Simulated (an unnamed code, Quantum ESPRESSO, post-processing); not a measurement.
# Screening and band shifts of honeycomb AlAs, 1 layer, part 2 of 2

Aim: how honeycomb AlAs, 1 layer screens a field along its normal, and what the field does to its bands.

Quantum ESPRESSO 7.5; plane-wave DFT, LDA, GBRV ultrasoft pseudopotentials; geometry and cross-check by the unnamed code with PAW datasets.

So far. Step 13 (Bands along a path: field 0.3 V/Å): Along this path the valence top lies at K and the conduction bottom at Γ. Step 14 (Density by pp.x): The density integrates to 8.000 electrons, as the 8 of the input ask.

### 17. Polarisability from the dipole between 0 and 0.1 V/A

Numbers from this step:

- change of slope in the vacuum: 0.09999 eV/Å
- polarisability a cell: 3.706 Å³
- sheet polarisability 4πα/A: 3.267 Å

The change of the potential energy, second field less first by z:

z (Å), change of the potential energy, second field less first (eV) and a bar from the least value:
```
      0.0     -0.361 #######
      0.5     -0.666 
      1.0     -0.616 #
      1.5     -0.566 ##
      2.0     -0.516 ####
      2.5     -0.466 #####
      3.0     -0.416 ######
      3.5     -0.366 #######
      4.0     -0.316 ########
      4.5     -0.266 #########
      5.0     -0.217 ###########
      5.5     -0.167 ############
      6.0     -0.119 #############
      6.5     -0.074 ##############
      7.0     -0.037 ###############
      7.5     -0.013 ###############
      8.0     -0.004 ################
      8.5     -0.001 ################
      9.0      0.001 ################
      9.5      0.002 ################
     10.0      0.009 ################
     10.5      0.031 ################
     11.0      0.067 #################
     11.5      0.111 ##################
     12.0      0.158 ###################
     12.5      0.207 #####################
     13.0      0.257 ######################
     13.5      0.307 #######################
     14.0      0.357 ########################
     14.5      0.407 #########################
     15.0      0.457 ##########################
     15.5      0.507 ############################
     16.0      0.557 #############################
     16.5      0.607 ##############################
     17.0      0.572 #############################
```

### 18. Dipole against field

The dipole along the normal, dipole moment by applied field:

```csv
applied field (V/Å),"dipole along the normal, dipole moment (e·Å)"
0.000,0.0630
0.100,0.0887
0.200,0.114
0.300,0.140
```

### 19. The same in the unnamed code: field 0.1 V/Å

A second code with its own PAW datasets, on the same atoms.

Level of this step: plane-wave DFT, PBE, unnamed-code PAW (unnamed code).

Input file input.yaml:

```yaml
crystal:
  lattice:
    - [4.0569630259, 0.0, 0.0]
    - [-2.028481513, 3.5134330427, 0.0]
    - [0.0, 0.0, 17.5]
  atoms:
    - { symbol: As, position: [0.6666666667, 0.3333333333, 0.4872712885] }
    - { symbol: Al, position: [0.3333333333, 0.6666666667, 0.5127287115] }
kpoints:
  mp_grid: { grid: [12, 12, 1] }
hamiltonian:
  xc: pbe
scf:
  occupations: { method: fermi_dirac, width: 0.054 }
  convergence: { dr2_threshold: 1.0e-09 }
efield:
  axis: 3
  dipole_correction: true
  ramp_position: 0.97
  ramp_width: 0.04
  amplitude: 0.1
output:
  write_potential: true
  write_density: true
  volumetric_format: npy
```

Launch:

```bash
dft run input.yaml --threads 4 --pin off --max-ram 8192MiB --backend cpu --events-out ev --progress --plain --runs-dir out
```

Elapsed: 2.4 s, on 4 threads of Intel Xeon 6975P-C (Granite Rapids), shared host; peak memory 0.49 GiB.

Numbers from this step:

* free energy: -5393.6152 eV
* Fermi energy: -2.205 eV
* gap by band count: 1.707 eV
* dipole along the normal: 0.08867 e·Å

At 0.1 V/Å the unnamed code's dipole is 0.0887 e Å against 0.0887 from pw.x, under another functional.

### 20. The same in the unnamed code: field -0.1 V/Å

input.yaml, as its differences from the input of step 19:

```diff
@@ -20,3 +20,3 @@
   ramp_width: 0.04
-  amplitude: 0.1
+  amplitude: -0.1
 output:
```

Run time: 2.3 s. Hardware: 4 threads; peak memory 0.48 GiB; 7.3 s of CPU time.

This step gave:

| Quantity | Value |
| --- | --- |
| free energy | -5393.6026 eV |
| Fermi energy | -2.239 eV |
| gap by band count | 1.708 eV |
| dipole along the normal | 0.03688 e·Å |

### 21. Dipole against field, the unnamed code

Dipole along the normal, dipole moment against applied field:

| applied field (V/Å) | dipole along the normal, dipole moment (e·Å) |
| --- | --- |
| -0.1000 | 0.0369 |
| 0.0000 | 0.0627 |
| 0.1000 | 0.0887 |

### 22. Self-consistent run, with smearing = mv, degauss = 0.005 and diagonalization = cg

A sensitivity test on the input.

Level of this step: plane-wave DFT, LDA, GBRV ultrasoft pseudopotentials (Quantum ESPRESSO 7.5).

Input file f1.w0.in:

```
&control
  prefix = 'f1.w0'
  outdir = './out'
  pseudo_dir = './pseudo'
  calculation = 'scf'
  tprnfor = .true.
  tefield = .true.
  dipfield = .true.
/
&system
  ibrav = 0
  nat = 2
  ntyp = 2
  ecutwfc = 40
  ecutrho = 200
  occupations = 'smearing'
  smearing = 'mv'
  degauss = 0.005
  edir = 3
  emaxpos = 0.97
  eopreg = 0.04
  eamp = 0.00194469
/
&electrons
  conv_thr = 1e-09
  mixing_beta = 0.4
  electron_maxstep = 120
  mixing_mode = 'plain'
  diagonalization = 'cg'
/
ATOMIC_SPECIES
  As  74.9216  as_lda_v1.uspp.F.UPF
  Al  26.9815  al_lda_v1.uspp.F.UPF
CELL_PARAMETERS angstrom
  4.05696302590890 0.00000000000000 0.00000000000000
  -2.02848151295445 3.51343304265129 -0.00000000000000
  0.00000000000000 -0.00000000000000 17.50000000000000
ATOMIC_POSITIONS crystal
  As  0.666666666667 0.333333333333 0.487271288461
  Al  0.333333333333 0.666666666667 0.512728711539
K_POINTS automatic
  12 12 1 0 0 0
```

Launch:

```bash
OMP_NUM_THREADS=1 mpirun -n 4 pw.x -nk 4 -in f1.w0.in > f1.w0.out
```

Beside the run it was changed from:

| quantity | this run | unchanged run | difference |
| --- | --- | --- | --- |
| dipole along the normal (e·Å) | 0.08875 | 0.08869 | 6.2e-5 |
| free energy (eV) | -631.6676 | -631.6676 | 0 |
| SCF iterations | 10 | 8 |  |

The free energy moves by +0 meV an atom.

This run starts from superposed atoms, the unchanged one from a saved density, so their iteration counts don't compare.

The physical values in this table move by up to 0.07 %.

### 23. A check by hand

α = Δp/E = (0.08869 − (0.06296)) e Å / 0.1 V/Å = 0.2573 e Å²/V; times e/(4πε₀) = 14.40 V Å this is 3.705 Å³. With A = 14.254 Å², 4πα/A = 3.267 Å.

### 24. Results

* polarisability along the normal, a cell: 3.71 Å³
* sheet polarisability 4πα/A: 3.27 Å
* dipole without a field: 0.063 e·Å
* Kohn-Sham ionisation potential, upper face: 5.00 eV
* gap along the path at 0 V/Å: 1.53 eV
* gap along the path at 0.2 V/Å: 1.53 eV
* gap along the path at 0.3 V/Å: 1.52 eV

In words: The sheet answers a field with a polarisability of 3.71 Å³ a cell, or 4πα/A = 3.27 Å (LDA, GBRV ultrasoft). In pw.x the dipole follows the field linearly over the range tried. A perfect conductor 3.27 Å thick would screen alike; the outer atoms lie 0.45 Å apart. At 0.1 V/Å the sheet takes 0.327 eV off the potential drop. At 0.2 V/Å the gap along the path is unchanged within 0.01 eV. Quantum ESPRESSO and the unnamed code give 3.706 and 3.729 Å³ for the polarisability (pw.x from 0 and 0.1 V/Å, the unnamed code from ±0.1 V/Å, under PBE), which agree. The ions stay at their zero-field places, so this is the electrons' response alone. Semilocal gaps are too small, and in strong fields empty levels can belong to the vacuum. Spin-orbit coupling is left out; depending on the atoms that carry the levels of interest, it can split and shift them by tens to hundreds of meV.

[Logs are printed without paths, hosts, clocks, repeated set-up lines and the standing remarks that a program may print on its own settings, such as how far it seeks lower states.]

[Hosts, paths, dates, database ids (printed as entryN), source tags and the programs' standing remarks are cut or masked in the printed files.]

[Maps of the electrostatic potential energy from the unnamed code leave out the sawtooth potential of an applied field or a dipole correction, so their vacuum need not be flat; planar profiles and work functions include it.]
